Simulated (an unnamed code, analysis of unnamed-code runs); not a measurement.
# Preparing Li2O (Fm-3m) as a host crystal

Aim: the runs on the perfect crystal Li2O (Fm-3m) that a defect calculation needs first.

Main program and level: unnamed code; plane-wave PAW DFT, LDA; single point of the host's primitive cell on a dense mesh, in the first sound run; inputs show where later runs differ.

## (1) The starting structure

Symmetry: Fm-3m, No. 225, cubic system. The conventional cell has a = 4.494 Å, b = 4.494 Å, c = 4.494 Å, α = 90.00°, β = 90.00°, γ = 90.00°. Li has 4 O at 1.95 Å nearest. Nearest to O lie 8 Li at 1.95 Å. Farther neighbours and most contacts between anions are not listed.

## (2) Primitive cell on a dense mesh

A dense mesh gives the host's converged energy, against which the supercell's sampling is tested.

File dense/input.yaml:

```yaml
crystal:
  lattice:
    - [0.0, 2.2469539386, 2.2469539386]
    - [2.2469539386, 0.0, 2.2469539386]
    - [2.2469539386, 2.2469539386, 0.0]
  atoms:
    - { symbol: Li, position: [0.75, 0.75, 0.75] }
    - { symbol: Li, position: [0.25, 0.25, 0.25] }
    - { symbol: O, position: [0.0, 0.0, 0.0] }
basis:
  ecutwfc: 420
  xc_grid: 2
hamiltonian:
  xc: lda
kpoints:
  mp_grid: { grid: [11, 11, 11] }
scf:
  occupations: { method: fermi_dirac, width: 0.01 }
  max_iter: 80
```

Started as:

```console
dft run input.yaml --threads 4 --pin off --max-ram 7536MiB --backend cpu --events-out ev --progress --plain --runs-dir out
```

Numbers of over 12 decimals in the logs are rounded to 6 here.

Output:

```text
Engine: dft, x86_64-unknown-linux-gnu
Pseudopotentials: kind: paw
Pseudopotential: Li, paw, valence charge 3, recommended cutoff 420 eV (normal), Li.paw
Pseudopotential: O, paw, valence charge 6, recommended cutoff 420 eV (normal), O.paw
Functional definition: SPW92
  exchange = slater_x
  correlation = pw_c
Crystal: 3 atoms, lattice volume = 22.689 Å³
Basis set: ecut = 420 eV, 459 PW (Γ), exchange–correlation on 48×48×48 points (8 copies of the dense FFT grid, shifted against one another)
Bands: 10, of which v1, the nominal top of the filled ones, is band 6 counted from 1 (5 counted from 0)
Symmetry: 48 space group operations
Space group: Fm-3m (ITA 225), of the structure as read, at distance tolerance 2.8e-5 Å
k-points: 56 of 1331
Non-local potential: Li, projectors of the file, l = 0: 3, l = 1: 2, l = 2: 1
Non-local potential: O, projectors of the file, l = 0: 2, l = 1: 2, l = 2: 1
PAW form: soft (Blöchl's): semilocal exchange-correlation on the pseudo side does not see the compensation charge
PAW frozen core: O, regenerated for the run's functional, and the local potential with it (the file was generated under x = pbe(κ = 0.804, μ = 0.219515), c = pbe(β = 0.066725))
PAW one-centre angular grid: Li, 110 points (default); XC on 64 Gauss nodes
PAW one-centre angular grid: O, 110 points (default); XC on 64 Gauss nodes
Initial density: superposition of atomic densities (neutral atoms: chi_scale 0, normalization atom), corrected by the library's trained network
Initial wavefunctions: pseudopotential atomic-orbital guess
Functional: x = slater, c = lda
SCF iter   1: F=—  HF=-961.945811 eV  |F-HF|=—  |Δ(HF+E_count)|=         —  Δρ=1.68e-2  dr2=5.45e-2  ethr=1.77e-3  ⟨swp⟩=4.7  Hψ=3197  notcnv=0
preconditioner: auto → none  [insulator: Δε(μ)=4.795 eV  Ē_g=16.236 eV  σ=0.010 eV  W_gap=1.00  n_scr=8 (ndim 8)  ℏωp=22.0 eV  f_vac=0.000  D(μ)=0.00/eV (n_scr^D=0)  ε∞_Penn≈2.8]
SCF iter   2: F=—  HF=-961.924174 eV  |F-HF|=—  |Δ(HF+E_count)|=   2.16e-2  Δρ=5.48e-3  dr2=6.17e-3  ethr=4.55e-4  ⟨swp⟩=2.0  Hψ=1201  notcnv=0
SCF iter   3: F=—  HF=-961.920985 eV  |F-HF|=—  |Δ(HF+E_count)|=   3.19e-3  Δρ=6.59e-4  dr2=5.12e-5  ethr=5.14e-5  ⟨swp⟩=2.2  Hψ=1112  notcnv=0
SCF iter   4: F=—  HF=-961.920966 eV  |F-HF|=—  |Δ(HF+E_count)|=   1.89e-5  Δρ=5.39e-5  dr2=6.13e-7  ethr=4.27e-7  ⟨swp⟩=1.6  Hψ=668  notcnv=0
iter 5 did not close the SCF: its close was put off for the readings that it lacked (scf_convergence_deferred on its scf_iter line)
SCF iter   5: F=-961.920966 eV  HF=-961.920966 eV  |F-HF|=4.83e-9  |Δ(HF+E_count)|=   3.28e-8  Δρ=9.24e-6  dr2=9.94e-9  ethr=5.11e-9  ⟨swp⟩=2.1  Hψ=736  notcnv=0
SCF iter   6: F=-961.920966 eV  HF=-961.920966 eV  |F-HF|=5.79e-11  |Δ(HF+E_count)|=  7.30e-11  Δρ=8.60e-7  dr2=1.02e-10  ethr=8.28e-11  ⟨swp⟩=1.0  Hψ=1520  notcnv=0
SCF 1 converged in 6 iterations: F = -961.920966 eV  dr2 = 1.02e-10
  greatest PAW one-centre occupation: 1.001 electrons in one spin orbital (limit 2), on the Li atom at site 1 (counted from 0), in its partial waves of l = 0
SCF converged after 6 iterations
Free energy (F): -961.920966 eV
Harris-Foulkes:  -961.920966 eV  (|F-HF|=5.79e-11)
Internal energy: -961.920966 eV  (E = F + TS)
E sigma→0 (E₀):  -961.920966 eV
Fermi energy:    5.659431 eV
--- Per-component energies (eV) ---
  E_band       = -166.239992
  E_kinetic    = 223.152219
  E_local      = -547.003717  (includes V_loc(G=0)·N_el)
  E_nonlocal   = -15.471012
  E_hartree    = 178.737657
  E_xc         = -96.296023
  E_vxc        = -124.285506  (∫ρ·V_xc dr)
  E_paw        = -184.548172  (= ΣΔE_a)
  E_vpaw       = -60.110028  (= ΣTr[D̂ρ^β])
  E_aug_tail   = 0.002554  (compensation charges beyond the density's cutoff)
  E_ewald      = -520.591394
  E_core_change = 0.096921  (= ΣΔE_core)
  E_smearing   = -0.000000  (= −TS)
  E_closure    = -0.000000  (closes the sum)
  Σ components = -961.920966   (vs F -961.920966, Δ=0.00e0)
```

Elapsed: 0.23 s, on 4 threads of AMD EPYC 9B14 (Zen 4), shared host; peak memory 0.33 GiB.

The column dr2 measures how far the density is from self-consistency, as an energy; F and HF (Harris–Foulkes) agree once it is small.

## (3) Self-consistent run

This step: plane-wave PAW DFT, LDA; single point of the defect-free supercell, a test of its k-points (unnamed code).

System of this step: Li2O (Fm-3m). The cell holds 96 atoms: 64 Li and 32 O. Cell: a = 8.988 Å, b = 8.988 Å, c = 8.988 Å, α = 90.0°, β = 90.0°, γ = 90.0°.

File pristine.sampling/input.yaml:

```yaml
crystal:
  lattice:
    - [8.9878157545, 0.0, 0.0]
    - [0.0, 8.9878157545, 0.0]
    - [0.0, 0.0, 8.9878157545]
  atoms:
    - { symbol: Li, position: [0.125, 0.125, 0.375] }
    - { symbol: Li, position: [0.125, 0.375, 0.125] }
    - { symbol: Li, position: [0.375, 0.125, 0.125] }
    - { symbol: Li, position: [0.375, 0.375, 0.375] }
    - { symbol: Li, position: [0.125, 0.125, 0.125] }
    - { symbol: Li, position: [0.125, 0.375, 0.375] }
    - { symbol: Li, position: [0.375, 0.125, 0.375] }
    - { symbol: Li, position: [0.375, 0.375, 0.125] }
    - { symbol: O, position: [0.0, 0.0, 0.0] }
    - { symbol: O, position: [0.0, 0.25, 0.25] }
    - { symbol: O, position: [0.25, 0.0, 0.25] }
    - { symbol: O, position: [0.25, 0.25, 0.0] }
    - { symbol: Li, position: [0.125, 0.125, 0.875] }
    - { symbol: Li, position: [0.125, 0.375, 0.625] }
    - { symbol: Li, position: [0.375, 0.125, 0.625] }
    - { symbol: Li, position: [0.375, 0.375, 0.875] }
    - { symbol: Li, position: [0.125, 0.125, 0.625] }
    - { symbol: Li, position: [0.125, 0.375, 0.875] }
    - { symbol: Li, position: [0.375, 0.125, 0.875] }
    - { symbol: Li, position: [0.375, 0.375, 0.625] }
    - { symbol: O, position: [0.0, 0.0, 0.5] }
    - { symbol: O, position: [0.0, 0.25, 0.75] }
    - { symbol: O, position: [0.25, 0.0, 0.75] }
    - { symbol: O, position: [0.25, 0.25, 0.5] }
    - { symbol: Li, position: [0.125, 0.625, 0.375] }
    - { symbol: Li, position: [0.125, 0.875, 0.125] }
    - { symbol: Li, position: [0.375, 0.625, 0.125] }
    - { symbol: Li, position: [0.375, 0.875, 0.375] }
    - { symbol: Li, position: [0.125, 0.625, 0.125] }
    - { symbol: Li, position: [0.125, 0.875, 0.375] }
[... 60 atom lines left out ...]
    - { symbol: Li, position: [0.875, 0.625, 0.875] }
    - { symbol: Li, position: [0.875, 0.875, 0.625] }
    - { symbol: O, position: [0.5, 0.5, 0.5] }
    - { symbol: O, position: [0.5, 0.75, 0.75] }
    - { symbol: O, position: [0.75, 0.5, 0.75] }
    - { symbol: O, position: [0.75, 0.75, 0.5] }
basis:
  ecutwfc: 420
  xc_grid: 2
hamiltonian:
  xc: lda
kpoints:
  mp_grid: { grid: [1, 1, 1] }
scf:
  occupations: { method: fermi_dirac, width: 0.01 }
  max_iter: 80
```

Output:

```text
[...]
Crystal: 96 atoms, lattice volume = 726.043 Å³
Basis set: ecut = 420 eV, 14147 PW (Γ), exchange–correlation on 128×128×128 points (8 copies of the dense FFT grid, shifted against one another)
Bands: 288, of which v1, the nominal top of the filled ones, is band 192 counted from 1 (191 counted from 0)
Symmetry: 1536 space group operations
[...]
k-points: 1
[...]
SCF iter   1: F=—  HF=-30781.970779 eV  |F-HF|=—  |Δ(HF+E_count)|=         —  Δρ=1.65e-2  dr2=1.69e0  ethr=1.77e-3  ⟨swp⟩=6.0  Hψ=1255  notcnv=0  defer=25
[...]
SCF iter   3: F=—  HF=-30781.204531 eV  |F-HF|=—  |Δ(HF+E_count)|=   1.02e-1  Δρ=1.11e-3  dr2=7.06e-3  ethr=4.88e-5  ⟨swp⟩=3.0  Hψ=393  notcnv=0  defer=26
automatic band count: iteration 3 solves 222 bands in place of 288: the levels show a gap, and the empty bands left out lie too high to hold charge; the band table lists the bands solved (type scf.n_extra_bands for more)
SCF iter   4: F=—  HF=-30781.202670 eV  |F-HF|=—  |Δ(HF+E_count)|=   1.86e-3  Δρ=2.34e-4  dr2=2.69e-4  ethr=1.84e-6  ⟨swp⟩=2.0  Hψ=257  notcnv=0  defer=26
[...]
SCF iter   6: F=-30781.203563 eV  HF=-30781.203563 eV  |F-HF|=6.52e-9  |Δ(HF+E_count)|=   6.06e-7  Δρ=2.30e-6  dr2=2.23e-8  ethr=1.89e-10  ⟨swp⟩=2.0  Hψ=418  notcnv=0
SCF 1 converged in 6 iterations: F = -30781.203563 eV  dr2 = 2.23e-8
[...]
SCF converged after 6 iterations
Free energy (F): -30781.203563 eV
[...]
Internal energy: -30781.203563 eV  (E = F + TS)
E sigma→0 (E₀):  -30781.203563 eV
Fermi energy:    5.628498 eV
[...]
```

Wall time 2.1 s (4 threads); peak memory 0.89 GiB.

This step gave:

- energy over dense mesh: 0.002785 eV/atom

## (4) Defect free supercell relaxed from its symmetric sites

This cell, the one that will hold the defects, is built from the relaxed host. Symmetry fixes every atom, so this run gives the energy of the symmetric cell at the supercell's k-points, the reference for the test of stability.

This step: plane-wave PAW DFT, LDA; relaxation of the defect-free supercell from its symmetric sites (unnamed code).

pristine.symmetric/input.yaml, as its differences from pristine.sampling/input.yaml of step 3:

```diff
@@ -53 +53,12 @@
   max_iter: 80
+output:
+  forces: true
+relax:
+  f_tol: 0.01
+  max_steps: 60
+  escape_saddle: false
+checkpoint:
+  write: "../pristine.symmetric.run"
+  compress: false
+  write_wavefunctions: false
+  write_every: 100000
```

Output:

```text
[... repeated set-up lines and file paths are left out, and long positions are rounded to six places ...]
[...]
Crystal: 96 atoms, lattice volume = 726.043 Å³
Basis set: ecut = 420 eV, 14147 PW (Γ), exchange–correlation on 128×128×128 points (8 copies of the dense FFT grid, shifted against one another)
Bands: 288, of which v1, the nominal top of the filled ones, is band 192 counted from 1 (191 counted from 0)
Symmetry: 1536 space group operations
[...]
k-points: 1
[...]
SCF iter   1: F=—  HF=-30781.970744 eV  |F-HF|=—  |Δ(HF+E_count)|=         —  Δρ=1.65e-2  dr2=1.69e0  ethr=1.77e-3  ⟨swp⟩=6.0  Hψ=1255  notcnv=0  defer=26
[...]
SCF iter   7: F=-30781.203563 eV  HF=-30781.203563 eV  |F-HF|=4.44e-10  |Δ(HF+E_count)|=   1.20e-8  Δρ=3.37e-7  dr2=1.01e-9  ethr=5.53e-12  ⟨swp⟩=2.0  Hψ=613  notcnv=0
SCF 1 converged in 7 iterations: F = -30781.203563 eV  dr2 = 1.01e-9
[...]
relax step   1: F+E_penalty+E_count = -30781.20356347 eV  Δ(F+E_penalty+E_count) = +0.000e0 eV  max|allowed force component| = 5.832e-24 eV/Å  Δτ_max = 0.0000 Å  (7 SCF iters, accepted)
SCF converged after 7 iterations
Free energy (F): -30781.203563 eV
[...]
Internal energy: -30781.203563 eV  (E = F + TS)
E sigma→0 (E₀):  -30781.203563 eV
Fermi energy:    5.628489 eV
[...]
--- Relaxed structure (1 steps of the walk, 1 accepted, 0 SCFs on fresh bases) ---
  F+E_penalty+E_count = -30781.20356347 eV   max|allowed force component| = 5.832e-24 eV/Å
  atoms:
    - { symbol: Li, position: [0.125000, 0.125000, 0.375] }
    - { symbol: Li, position: [0.125000, 0.375, 0.125000] }
    - { symbol: Li, position: [0.375, 0.125000, 0.125000] }
    - { symbol: Li, position: [0.375, 0.375, 0.375] }
    - { symbol: Li, position: [0.125000, 0.125000, 0.125000] }
    - { symbol: Li, position: [0.125000, 0.375, 0.375] }
    - { symbol: Li, position: [0.375, 0.125000, 0.375] }
    - { symbol: Li, position: [0.375, 0.375, 0.125000] }
    - { symbol: O, position: [0.0, 0.0, 0.0] }
    - { symbol: O, position: [0.0, 0.250000, 0.250000] }
    - { symbol: O, position: [0.250000, 0.0, 0.250000] }
    - { symbol: O, position: [0.250000, 0.250000, 0.0] }
    - { symbol: Li, position: [0.125000, 0.125000, 0.875] }
    - { symbol: Li, position: [0.125000, 0.375, 0.625000] }
    - { symbol: Li, position: [0.375, 0.125000, 0.625000] }
    - { symbol: Li, position: [0.375, 0.375, 0.875] }
    - { symbol: Li, position: [0.125000, 0.125000, 0.625000] }
    - { symbol: Li, position: [0.125000, 0.375, 0.875] }
    - { symbol: Li, position: [0.375, 0.125000, 0.875] }
    - { symbol: Li, position: [0.375, 0.375, 0.625000] }
    - { symbol: O, position: [0.0, 0.0, 0.500000] }
    - { symbol: O, position: [0.0, 0.250000, 0.75] }
    - { symbol: O, position: [0.250000, 0.0, 0.75] }
    - { symbol: O, position: [0.250000, 0.250000, 0.500000] }
    - { symbol: Li, position: [0.125000, 0.625000, 0.375] }
    - { symbol: Li, position: [0.125000, 0.875, 0.125000] }
    - { symbol: Li, position: [0.375, 0.625000, 0.125000] }
    - { symbol: Li, position: [0.375, 0.875, 0.375] }
    - { symbol: Li, position: [0.125000, 0.625000, 0.125000] }
    - { symbol: Li, position: [0.125000, 0.875, 0.375] }
    - { symbol: Li, position: [0.375, 0.625000, 0.375] }
    - { symbol: Li, position: [0.375, 0.875, 0.125000] }
    - { symbol: O, position: [0.0, 0.500000, 0.0] }
    - { symbol: O, position: [0.0, 0.75, 0.250000] }
    - { symbol: O, position: [0.250000, 0.500000, 0.250000] }
    - { symbol: O, position: [0.250000, 0.75, 0.0] }
    - { symbol: Li, position: [0.125000, 0.625000, 0.875] }
    - { symbol: Li, position: [0.125000, 0.875, 0.625000] }
    - { symbol: Li, position: [0.375, 0.625000, 0.625000] }
    - { symbol: Li, position: [0.375, 0.875, 0.875] }
    - { symbol: Li, position: [0.125000, 0.625000, 0.625000] }
    - { symbol: Li, position: [0.125000, 0.875, 0.875] }
    - { symbol: Li, position: [0.375, 0.625000, 0.875] }
    - { symbol: Li, position: [0.375, 0.875, 0.625000] }
    - { symbol: O, position: [0.0, 0.500000, 0.500000] }
    - { symbol: O, position: [0.0, 0.75, 0.75] }
    - { symbol: O, position: [0.250000, 0.500000, 0.75] }
    - { symbol: O, position: [0.250000, 0.75, 0.500000] }
    - { symbol: Li, position: [0.625000, 0.125000, 0.375] }
    - { symbol: Li, position: [0.625000, 0.375, 0.125000] }
    - { symbol: Li, position: [0.875, 0.125000, 0.125000] }
    - { symbol: Li, position: [0.875, 0.375, 0.375] }
    - { symbol: Li, position: [0.625000, 0.125000, 0.125000] }
    - { symbol: Li, position: [0.625000, 0.375, 0.375] }
    - { symbol: Li, position: [0.875, 0.125000, 0.375] }
    - { symbol: Li, position: [0.875, 0.375, 0.125000] }
    - { symbol: O, position: [0.500000, 0.0, 0.0] }
    - { symbol: O, position: [0.500000, 0.250000, 0.250000] }
    - { symbol: O, position: [0.75, 0.0, 0.250000] }
    - { symbol: O, position: [0.75, 0.250000, 0.0] }
[...]
- { symbol: O, position: [0.500000, 0.0, 0.500000] }
    - { symbol: O, position: [0.500000, 0.250000, 0.75] }
    - { symbol: O, position: [0.75, 0.0, 0.75] }
    - { symbol: O, position: [0.75, 0.250000, 0.500000] }
[...]
- { symbol: Li, position: [0.625000, 0.625000, 0.125000] }
    - { symbol: Li, position: [0.625000, 0.875, 0.375] }
    - { symbol: Li, position: [0.875, 0.625000, 0.375] }
    - { symbol: Li, position: [0.875, 0.875, 0.125000] }
    - { symbol: O, position: [0.500000, 0.500000, 0.0] }
    - { symbol: O, position: [0.500000, 0.75, 0.250000] }
    - { symbol: O, position: [0.75, 0.500000, 0.250000] }
    - { symbol: O, position: [0.75, 0.75, 0.0] }
    - { symbol: Li, position: [0.625000, 0.625000, 0.875] }
    - { symbol: Li, position: [0.625000, 0.875, 0.625000] }
    - { symbol: Li, position: [0.875, 0.625000, 0.625000] }
    - { symbol: Li, position: [0.875, 0.875, 0.875] }
    - { symbol: Li, position: [0.625000, 0.625000, 0.625000] }
    - { symbol: Li, position: [0.625000, 0.875, 0.875] }
    - { symbol: Li, position: [0.875, 0.625000, 0.875] }
    - { symbol: Li, position: [0.875, 0.875, 0.625000] }
    - { symbol: O, position: [0.500000, 0.500000, 0.500000] }
    - { symbol: O, position: [0.500000, 0.75, 0.75] }
    - { symbol: O, position: [0.75, 0.500000, 0.75] }
    - { symbol: O, position: [0.75, 0.75, 0.500000] }
```

The job ended after 2.9 s (4 threads; peak memory 0.93 GiB).

The forces vanish from the start, and no atom moves.

[end of part 1 of 2]

[Logs are printed without paths, hosts, clocks, repeated set-up lines and the standing remarks that a program may print on its own settings, such as how far it seeks lower states.]

[Hosts, paths, dates, database ids (printed as entryN), source tags and the programs' standing remarks are cut or masked in the printed files.]

[Runs of the host that timed out are not shown.]

[For some hosts the program warned that the k-mesh of the response run may be too coarse for force constants and the static dielectric constant; such warnings are not always shown.]
